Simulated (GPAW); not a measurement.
# Full monolayers on Pt(100): dipole and work function

One adsorbate to each surface atom of Pt(100). How do the overlayers move the work function, and does the slab's dipole account for it?

Set-up. GPAW 26.7.0, plane waves with PAW setups, PBE; 4 layers of Pt at the tabulated lattice constant, the lower ones held, adsorbate and upper ones relaxed in a 1×1 cell of 7.683 Å², a dipole layer in the vacuum. The dipole counts positive along the outward normal of the covered face; e/ε0 = 180.95 V Å.

The runs, one held back:

| adsorbate | height (Å) | dipole (e Å) | bare face (eV) | covered face (eV) |
| --- | --- | --- | --- | --- |
| CO | 1.23 | −0.0465 | 5.68 | 6.78 |
| C | 0.85 | −0.0159 | 5.68 | 6.05 |
| Cl | 2.07 | −0.0150 | 5.64 | 5.99 |
| H | 1.56 | 0.0165 | 5.65 | 5.26 |
| Mg | 1.84 | 0.0740 | 5.65 | 3.90 |
| Li | 1.66 | 0.1277 | 5.63 | 2.63 |
| B | 0.69 | 0.0711 | 5.64 | ? |

Q: What is the work function of the face covered with B?

Worked answer. A layer of dipoles p on area A makes a potential step of −e p/(ε0 A), so the covered face lies below the bare one by 180.95 × 0.0711 / 7.683 = 1.67 eV, which gives 5.64 − 1.67 = 3.97 eV; the run gives 3.96 eV. Over the whole set the covered face runs from 6.78 eV (CO) to 2.63 eV (Li), while the bare lower face stays between 5.63 and 5.68 eV. Among the 6 single atoms the step follows the electronegativity closely (r = 0.92); CO stands apart, since a molecule brings its own dipole. The agreement is built in: with a dipole layer the step equals the dipole term up to numerical noise, so it checks the arithmetic, not the physics.

**Limits.** One starting site was tried for each adsorbate, and a full monolayer is often more than a real surface holds. 4 layers are thin, so the bare face feels the overlayer. No run was spin-polarised, so magnetic states weren't tested.

Wall times in the study that this comes from, which may hold more runs than are used here (GPAW, PBE, k-mesh 11×11), on shared hosts:

| run | formula | atoms | cutoff | hardware | wall time |
| --- | --- | --- | --- | --- | --- |
| relaxation | Pt4C | 5 | 500 eV | 1 thread of Arm Neoverse V1 | 37 min |
| whole script | Pt4C | 5 | 500 eV | 1 thread of Arm Neoverse V1 | 3.1 min |
| relaxation | HPt4 | 5 | 500 eV | 1 thread of Arm Neoverse N1 | 37 min |
| whole script | HPt4 | 5 | 500 eV | 1 thread of Arm Neoverse N1 | 13 min |
| relaxation | MgPt4 | 5 | 400 eV | 1 thread of AMD EPYC 7R13 (Zen 3) | 7.1 min |
| whole script | MgPt4 | 5 | 400 eV | 1 thread of AMD EPYC 7R13 (Zen 3) | 88 s |
| relaxation | BPt4 | 5 | 500 eV | 1 thread of Arm Neoverse V2 | 25 min |
| whole script | BPt4 | 5 | 500 eV | 1 thread of Arm Neoverse V2 | 3 min |
| relaxation | Pt4Cl | 5 | 400 eV | 1 thread of Arm Neoverse V1 | 32 min |
| whole script | Pt4Cl | 5 | 400 eV | 1 thread of Arm Neoverse V1 | 2.7 min |
| relaxation | LiPt4 | 5 | 400 eV | 1 thread of Arm Neoverse V1 | 42 min |
| whole script | LiPt4 | 5 | 400 eV | 1 thread of Arm Neoverse V1 | 5.6 min |
| relaxation | Pt4CO | 6 | 500 eV | 1 thread of Arm Neoverse V2 | 50 min |
| whole script | Pt4CO | 6 | 500 eV | 1 thread of Arm Neoverse V2 | 4.8 min |
